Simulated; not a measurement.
## Band gap of PtSe2/PtSe2 (1T bilayer) from density functionals to GW

Wanted: a ladder of band gaps for PtSe2/PtSe2 (1T bilayer), cheapest first.

Calculated with an electronic-structure code; density functionals, hybrids and G0W0, plane waves, PAW.

## 1. Starting point

The cell holds 6 atoms: 2 Pt and 4 Se. Cell: a = 3.710 Å, b = 3.710 Å, c = 39.600 Å, α = 90.0°, β = 90.0°, γ = 120.0°. It derives from Pt1Se2. Regions: layer 1 (PtSe2), 3 atoms (1 Pt and 2 Se); layer 2 (PtSe2), 3 atoms (1 Pt and 2 Se). Vacuum lies along c.

The structure was relaxed with PBE-D3(BJ). At the settings of the band run the largest force is still 0.10 eV/Å. The runs that relaxed it are not among those shown. Spin-orbit coupling is left out unless a step names it. The Coulomb interaction is cut off across the vacuum.

## 2. PBE on the 6×6×1 mesh

Levels along a band path, at the cheap level, show where the edges lie and whether the meshes to come will hold them.

This step: DFT, PBE, plane waves, PAW; PAW set soft_1.

input.yaml reads:

```yaml
crystal:
  lattice:
    - [3.7096870707, 0.0, 0.0]
    - [-1.8548435354, 3.2126832433, 0.0]
    - [0.0, 0.0, 39.6]
  atoms:
    - { symbol: Pt, position: [0.0, 0.0, 0.4298689117] }
    - { symbol: Se, position: [0.3333333333, 0.6666666667, 0.4631409329] }
    - { symbol: Se, position: [0.6666666667, 0.3333333333, 0.3963767553] }
    - { symbol: Pt, position: [0.3333333333, 0.6666666667, 0.5701310883] }
    - { symbol: Se, position: [0.6666666667, 0.3333333333, 0.6036232447] }
    - { symbol: Se, position: [0.0, 0.0, 0.5368590671] }
  periodic: [true, true, false]
kpoints:
  mp_grid: { grid: [6, 6, 1] }
  band_path:
    path:
      - [0, 0, 0]
      - [0.5, 0, 0]
      - [0.3333333333333, 0.3333333333333, 0]
      - [0, 0, 0]
    npoints: 10
hamiltonian:
  xc: pbe
  pseudopotentials: { kind: paw, paw: { folder: soft_1 } }
scf:
  occupations: { method: fermi_dirac, width: 0.02 }
  n_extra_bands: 6
output:
  eigenvalues: true
  forces: true
  stress: true
  write_density: true
  write_potential: true
  elf: true
  volumetric_format: npy
```

On the command line:

```console
dft run input.yaml --threads 3 --pin off --max-ram 92160MiB --backend cuda --events-out ev --progress --plain --runs-dir out --devices 1 --max-vram 13GiB
```

Numbers of over 12 decimals in the logs are rounded to 6 here.

What it wrote:

```text
scf.n_extra_bands = 6 over 50 filled bands (N_el = 100.0): the run solves 56 bands
GPUs: using 1 of 1 available (devices: 1).
Engine: dft, x86_64-unknown-linux-gnu
Pseudopotentials: kind: paw
Pseudopotential: Pt, paw, valence charge 18, recommended cutoff 420 eV (normal), soft_1/Pt.paw
Pseudopotential: Se, paw, valence charge 16, recommended cutoff 420 eV (normal), soft_1/Se.paw
Functional definition: PBE
  parameter kappa = 0.804
  parameter beta = 0.066725
  exchange = pbe_x(kappa = kappa, mu = beta*pi^2/3)
  correlation = pbe_c(beta = beta)
device memory: the entry about to start is reckoned to put 5.9 GiB on a device that reports 36.6 GiB free (of which the cap on the GPU budget leaves the run 13.0 GiB)
GPU FFT provider: cuFFT
GPU libraries: cuBLAS 13.8.2, cuFFT 12.4.0, cuSOLVER 12.3.4
Crystal: 6 atoms, lattice volume = 471.955 Å³
Basis set: ecut = 420 eV, 9289 PW (Γ), exchange–correlation on 50×50×540 points (8 copies of the dense FFT grid, shifted against one another)
Bands: 56, of which v1, the nominal top of the filled ones, is band 50 counted from 1 (49 counted from 0)
Symmetry: 12 space group operations
Space group: P-3m1 (ITA 164), of the structure as read, at distance tolerance 7.8e-5 Å
k-points: 7 of 36
Non-local potential: Pt, projectors of the file, l = 0: 3, l = 1: 2, l = 2: 2, l = 3: 1
Non-local potential: Se, projectors of the file, l = 0: 2, l = 1: 2, l = 2: 3, l = 3: 1
PAW form: soft (Blöchl's): semilocal exchange-correlation on the pseudo side does not see the compensation charge
PAW one-centre angular grid: Pt, 590 points (default); XC on 64 Gauss nodes
PAW one-centre angular grid: Se, 590 points (default); XC on 64 Gauss nodes
Initial density: superposition of atomic densities (neutral atoms: chi_scale 0, normalization atom)
Initial wavefunctions: pseudopotential atomic-orbital guess
GPU buffer pool allocated for 168750 grid points (all kernels)
GPU transforms: local potential and band sums: pruned to the plane-wave sphere, on 25×25×270
Functional: x = pbe(κ = 0.804, μ = 0.219515), c = pbe(β = 0.066725)
SCF iter   1: F=—  HF=-46929.670031 eV  |F-HF|=—  |Δ(HF+E_count)|=         —  Δρ=4.14e-2  dr2=8.88e0  ethr=3.10e-3  ⟨swp⟩=13.0  Hψ=2031  notcnv=0
preconditioner: auto → Resta (q_TF=auto, 2.107 Å⁻¹)  ε∞=3.0  [insulator: Δε(μ)=1.257 eV  Ē_g=8.022 eV  σ=0.020 eV  W_gap=1.00  n_scr=80 (ndim 8)  ℏωp=11.3 eV  f_vac=0.706  D(μ)=0.00/eV (n_scr^D=0)  ε∞_Penn≈3.0  vacuum switching on, ρ_ref=4.7e-3 e/Å³]
SCF iter   2: F=—  HF=-46928.707382 eV  |F-HF|=—  |Δ(HF+E_count)|=   9.63e-1  Δρ=2.00e-2  dr2=3.46e0  ethr=3.10e-3  ⟨swp⟩=4.0  Hψ=1020  notcnv=0  defer=14
SCF iter   3: F=—  HF=-46928.101009 eV  |F-HF|=—  |Δ(HF+E_count)|=   6.06e-1  Δρ=9.16e-3  dr2=1.76e-1  ethr=3.10e-3  ⟨swp⟩=3.0  Hψ=700  notcnv=0  defer=9
SCF iter   4: F=—  HF=-46928.085302 eV  |F-HF|=—  |Δ(HF+E_count)|=   1.57e-2  Δρ=2.65e-3  dr2=3.05e-1  ethr=1.76e-4  ⟨swp⟩=4.0  Hψ=769  notcnv=0  defer=9
SCF iter   5: F=—  HF=-46928.063129 eV  |F-HF|=—  |Δ(HF+E_count)|=   2.22e-2  Δρ=8.16e-4  dr2=1.28e-2  ethr=1.76e-4  ⟨swp⟩=3.9  Hψ=613  notcnv=0  defer=9
SCF iter   6: F=—  HF=-46928.061679 eV  |F-HF|=—  |Δ(HF+E_count)|=   1.45e-3  Δρ=2.64e-4  dr2=3.01e-4  ethr=1.28e-5  ⟨swp⟩=2.9  Hψ=697  notcnv=0  defer=10
SCF iter   7: F=—  HF=-46928.061704 eV  |F-HF|=—  |Δ(HF+E_count)|=   2.50e-5  Δρ=8.37e-5  dr2=1.99e-4  ethr=3.01e-7  ⟨swp⟩=4.7  Hψ=1065  notcnv=0  defer=10
SCF iter   8: F=—  HF=-46928.061820 eV  |F-HF|=—  |Δ(HF+E_count)|=   1.17e-4  Δρ=3.51e-5  dr2=1.76e-5  ethr=1.99e-7  ⟨swp⟩=2.6  Hψ=545  notcnv=0  defer=10
SCF iter   9: F=—  HF=-46928.062123 eV  |F-HF|=—  |Δ(HF+E_count)|=   3.03e-4  Δρ=8.40e-6  dr2=2.66e-6  ethr=1.76e-8  ⟨swp⟩=3.1  Hψ=670  notcnv=0  defer=10
SCF iter  10: F=—  HF=-46928.062123 eV  |F-HF|=—  |Δ(HF+E_count)|=   2.67e-7  Δρ=2.87e-6  dr2=3.52e-7  ethr=2.66e-9  ⟨swp⟩=2.7  Hψ=682  notcnv=0  defer=10
SCF iter  11: F=-46928.062124 eV  HF=-46928.062124 eV  |F-HF|=1.13e-9  |Δ(HF+E_count)|=   9.32e-8  Δρ=8.39e-7  dr2=1.50e-8  ethr=1.00e-10  ⟨swp⟩=25.9  Hψ=4151  notcnv=0
SCF 1 converged in 11 iterations: F = -46928.062124 eV  dr2 = 1.50e-8
[...]
device memory: the entry about to start is reckoned to put 4.3 GiB on a device that reports 45.9 GiB free (of which the cap on the GPU budget leaves the run 13.0 GiB)
NSCF: frozen V_eff on 31 k-points
WARN: The input density's exchange-correlation potential varies sharply where the density is thin. Do not read a vacuum level from v_tot or v_xc, or from such a field of the output density. On a cell that repeats whose density bears no net charge and no dipole along the vacuum's axis use v_es (v_loc + v_h of the components); under efield.dipole_correction with no amplitude use v_es + v_field, which holds any external [...]
SCF converged after 11 iterations
Free energy (F): -46928.062124 eV
Harris-Foulkes:  -46928.062124 eV  (|F-HF|=1.13e-9)
Internal energy: -46928.062124 eV  (E = F + TS)
E sigma→0 (E₀):  -46928.062124 eV
Fermi energy:    -4.746768 eV
--- Per-component energies (eV) ---
  E_band       = -3696.927766
  E_kinetic    = 1633.751089
  E_local      = -504146.513282  (includes V_loc(G=0)·N_el)
  E_nonlocal   = -1008.897601
  E_hartree    = 251059.342319
  E_xc         = -804.756316
  E_vxc        = -903.872254  (∫ρ·V_xc dr)
  E_paw        = -27488.933426  (= ΣΔE_a)
  E_vpaw       = -1390.040096  (= ΣTr[D̂ρ^β])
  E_aug_tail   = 0.000765  (compensation charges beyond the density's cutoff)
  E_ewald      = 233827.944328
  E_smearing   = -0.000000  (= −TS)
  E_closure    = 0.000000  (closes the sum)
  Σ components = -46928.062124   (vs F -46928.062124, Δ=0.00e0)
--- Forces (eV/Å), atoms counted from 1 ---
  atom   1  Pt    -0.00000000    -0.00000000    -0.08289178
  atom   2  Se     0.00000000    -0.00000000    -0.04586802
  atom   3  Se    -0.00000000    -0.00000000    -0.10272771
  atom   4  Pt     0.00000000     0.00000000     0.08289178
  atom   5  Se     0.00000000     0.00000000     0.10272771
  atom   6  Se    -0.00000000     0.00000000     0.04586802
  max |Σ_I F_I| component: 6.94e-18 eV/Å
--- 2D stress c σ (N/m, compression-positive) ---
        3.005509      -0.000000       0.000000
       -0.000000       3.005509       0.000000
        0.000000       0.000000       0.000000
  P = ½ c Tr σ = 3.0055 N/m
--- Band table (eV; the first three rows and the last of 7) ---
  k-point 0: bands = [... 46 lower, -5.7699, -5.6287, -5.6287, -5.5012, -2.7966, -2.7966, -2.6679, -2.6679, ... 2 higher]
  k-point 1: bands = [... 46 lower, -5.8689, -5.8481, -5.6820, -5.2331, -4.0937, -3.7967, -3.1566, -2.9430, ... 2 higher]
  k-point 2: bands = [... 46 lower, -6.6057, -6.4913, -6.4478, -6.0830, -4.1533, -3.4445, -3.2588, -2.9467, ... 2 higher]
  k-point 6: bands = [... 46 lower, -6.7206, -6.6169, -6.6158, -6.6158, -4.2808, -3.9191, -3.9191, -3.5490, ... 2 higher]
```

Run time: 6 s. Hardware: 1 × NVIDIA H100 80GB HBM3 (shared by 6 runs) with 3 threads of AMD EPYC 7R13 (Zen 3), shared host; peak memory 1.1 GiB; 10 s of CPU time.

In the SCF lines HF is the Harris–Foulkes energy and dr2 the Hartree energy of the density residual, in eV; the loop may stop once dr2 is under the threshold and the program's other checks hold. Hψ counts applications of the Hamiltonian.

Numbers from this step:

```yaml
filled_bands: 50
gap: 0.6581 eV
valence_top_at: k = (0.067, 0.067, 0.000)
conduction_bottom_at: k = (0.250, 0.000, 0.000)
least_direct_gap: 1.103 eV
cell_height: 39.6 Å
thickness_between_outer_atoms: 8.207 Å
ionisation_potential_top_face: 5.137 eV
electron_affinity_top_face: 4.478 eV
```

The gap is indirect, with the least direct gap 0.44 eV higher.

## 3. PBE+SOC on the 6×6×1 mesh

Spin-orbit coupling can split or shift the edges; a non-collinear run measures by how much.

This step: DFT, PBE with spin-orbit coupling, plane waves, PAW; PAW set soft_1.

input.yaml, as its differences from that of step 2:

```diff
@@ -17,13 +17,18 @@
     path:
-      - [0, 0, 0]
-      - [0.5, 0, 0]
-      - [0.3333333333333, 0.3333333333333, 0]
-      - [0, 0, 0]
-    npoints: 10
+      - [0.0, 0.0, 0.0]
+      - [0.5, 0.0, 0.0]
+      - [0.3333333333, 0.3333333333, 0.0]
+      - [0.0666666667, 0.0666666667, 0.0]
+      - [0.25, 0.0, 0.0]
+      - [0.2, 0.0, 0.0]
+    npoints: 1
 hamiltonian:
   xc: pbe
-  pseudopotentials: { kind: paw, paw: { folder: soft_1 } }
+  pseudopotentials: { kind: paw_fr, paw: { folder: soft_1 } }
 scf:
   occupations: { method: fermi_dirac, width: 0.02 }
-  n_extra_bands: 6
+  n_extra_bands: 12
+magnetization:
+  noncollinear: true
+  spin_orbit: true
 output:
@@ -32,5 +37 @@
   stress: true
-  write_density: true
-  write_potential: true
-  elf: true
-  volumetric_format: npy
```

What it wrote:

```text
[...]
GPUs: using 1 of 1 available (devices: 1).
[...]
non-collinear run that drives no moment, with spin-orbit: no starting moment large enough to seed its density (crystal.atoms[].spin), no starting occupations that ask for one, no magnetisation constraint and no magnetic field, so the semilocal B_xc is pinned to zero
[...]
GPU FFT provider: cuFFT
GPU libraries: cuBLAS 13.8.2, cuFFT 12.4.0, cuSOLVER 12.3.4
Crystal: 6 atoms, lattice volume = 471.955 Å³
Basis set: ecut = 420 eV, 9289 PW (Γ), exchange–correlation on 50×50×540 points (8 copies of the dense FFT grid, shifted against one another)
Bands: 112, of which v1, the nominal top of the filled ones, is band 100 counted from 1 (99 counted from 0)
Symmetry: 12 space group operations + 12 with time reversal
[...]
k-points: 7 of 36
[...]
atom   2  Se     0.00000000     0.00000000    -0.02608647
  atom   3  Se    -0.00000000    -0.00000000    -0.11957669
  atom   4  Pt     0.00000000     0.00000000     0.08753988
  atom   5  Se     0.00000000     0.00000000     0.11957669
  atom   6  Se    -0.00000000     0.00000000     0.02608647
  max |Σ_I F_I| component: 3.12e-17 eV/Å
--- 2D stress c σ (N/m, compression-positive) ---
        3.069398      -0.000000       0.000000
        0.000000       3.069398       0.000000
        0.000000       0.000000       0.000000
  P = ½ c Tr σ = 3.0694 N/m
--- Band table (eV; the first three rows and the last of 7) ---
  k-point 0: bands = [... 96 lower, -5.4265, -5.4265, -5.3981, -5.3981, -2.8170, -2.8170, -2.7796, -2.7796, ... 8 higher]
  k-point 1: bands = [... 96 lower, -5.5996, -5.5996, -5.1756, -5.1756, -4.0859, -4.0859, -3.7948, -3.7948, ... 8 higher]
  k-point 2: bands = [... 96 lower, -6.2814, -6.2814, -5.9809, -5.9809, -4.1275, -4.1275, -3.4367, -3.4367, ... 8 higher]
  k-point 6: bands = [... 96 lower, -6.5399, -6.5399, -6.5145, -6.5145, -4.2658, -4.2658, -3.9125, -3.9125, ... 8 higher]
[key lines of the parts left out:]
SCF converged after 10 iterations
Magnetization: |M| = 0.0000 μB,  M = (+0.0000, +0.0000, +0.0000) μB
Free energy (F): -46998.038325 eV
Fermi energy:    -4.710722 eV
```

Wall time 9.6 s (1 × NVIDIA H100 80GB HBM3 (shared by 6 runs) with 3 threads); peak memory 1.3 GiB; 15 s of CPU time.

Numbers from this step:

```yaml
gap: 0.6406 eV
valence_top_at: k = (0.067, 0.067, 0.000)
conduction_bottom_at: k = (0.250, 0.000, 0.000)
least_direct_gap: 1.034 eV
cell_height: 39.6 Å
thickness_between_outer_atoms: 8.207 Å
ionisation_potential_top_face: 5.090 eV
electron_affinity_top_face: 4.450 eV
```

The gap stands −0.02 eV against PBE.

## 4. HSE06 on the 6×6×1 mesh

HSE06 mixes in a quarter of exact exchange at short range. Exchange couples all pairs of k points, which makes a full band path dear, so levels are read on the mesh and at chosen points.

This step: DFT, HSE06, plane waves, PAW; PAW set soft_1.

input.yaml, as its differences from that of step 3:

```diff
@@ -25,13 +25,8 @@
 hamiltonian:
-  xc: pbe
-  pseudopotentials: { kind: paw_fr, paw: { folder: soft_1 } }
+  xc: hse06
+  pseudopotentials: { kind: paw, paw: { folder: soft_1 } }
 scf:
-  occupations: { method: fermi_dirac, width: 0.02 }
-  n_extra_bands: 12
-magnetization:
-  noncollinear: true
-  spin_orbit: true
+  occupations: { method: fixed }
+  n_extra_bands: 6
 output:
   eigenvalues: true
-  forces: true
-  stress: true
```

What it wrote:

```text
[...]
GPUs: using 1 of 1 available (devices: 1).
[...]
davidson cushion auto → on  (no smearing: the cushion is to keep the highest requested band from converging to the state above it; pin scf.eigensolver.cushion to override)
[...]
GPU FFT provider: cuFFT
GPU libraries: cuBLAS 13.8.2, cuFFT 12.4.0, cuSOLVER 12.3.4
Crystal: 6 atoms, lattice volume = 471.955 Å³
Basis set: ecut = 420 eV, 9289 PW (Γ)
[...]
k-point 0: bands = [... 46 lower, -6.2364, -6.0803, -6.0803, -5.8901, -2.6201, -2.6201, -2.4787, -2.4787, ... 2 higher]
  k-point 1: bands = [... 46 lower, -6.4687, -6.4131, -6.2290, -5.7070, -4.0048, -3.6935, -2.9771, -2.7401, ... 2 higher]
  k-point 2: bands = [... 46 lower, -7.3279, -7.1852, -7.1456, -6.7108, -4.0388, -3.2824, -3.0718, -2.7217, ... 2 higher]
  k-point 6: bands = [... 46 lower, -7.6802, -7.5611, -7.5298, -7.5298, -4.1646, -3.7548, -3.7548, -3.3403, ... 2 higher]
  the weakly bound empty levels are not read free of the cell's end (exact_exchange)
[key lines of the parts left out:]
Free energy (F): -46938.373309 eV
Fermi energy:    -5.707035 eV
```

The job ended after 51 s (1 × NVIDIA H100 80GB HBM3 (shared by 6 runs) with 3 threads; peak memory 2 GiB; 86 s of CPU time).

This step gave:

* gap: 1.189 eV
* valence top at: k = (0.067, 0.067, 0.000)
* conduction bottom at: k = (0.250, 0.000, 0.000)
* least direct gap: 1.678 eV
* ionisation potential (top face): 5.581 eV
* electron affinity (top face): 4.392 eV

The gap stands +0.53 eV against PBE.

[end of part 1 of 2]

[Paths, hosts, dates, memory and timing lines, banners, echoed tables and standing remarks are left out of the program output.]

[Logs are printed without paths, hosts, clocks, repeated set-up lines and the standing remarks that a program may print on its own settings, such as how far it seeks lower states.]

[Runs of the session that timed out or met a known fault of the program may be left out.]

[Cells called generated may have been cut or substituted from an entry of the Crystallography Open Database or the Materials Project.]

[Hosts, paths, dates, database ids (printed as entryN), source tags and the programs' standing remarks are cut or masked in the printed files.]
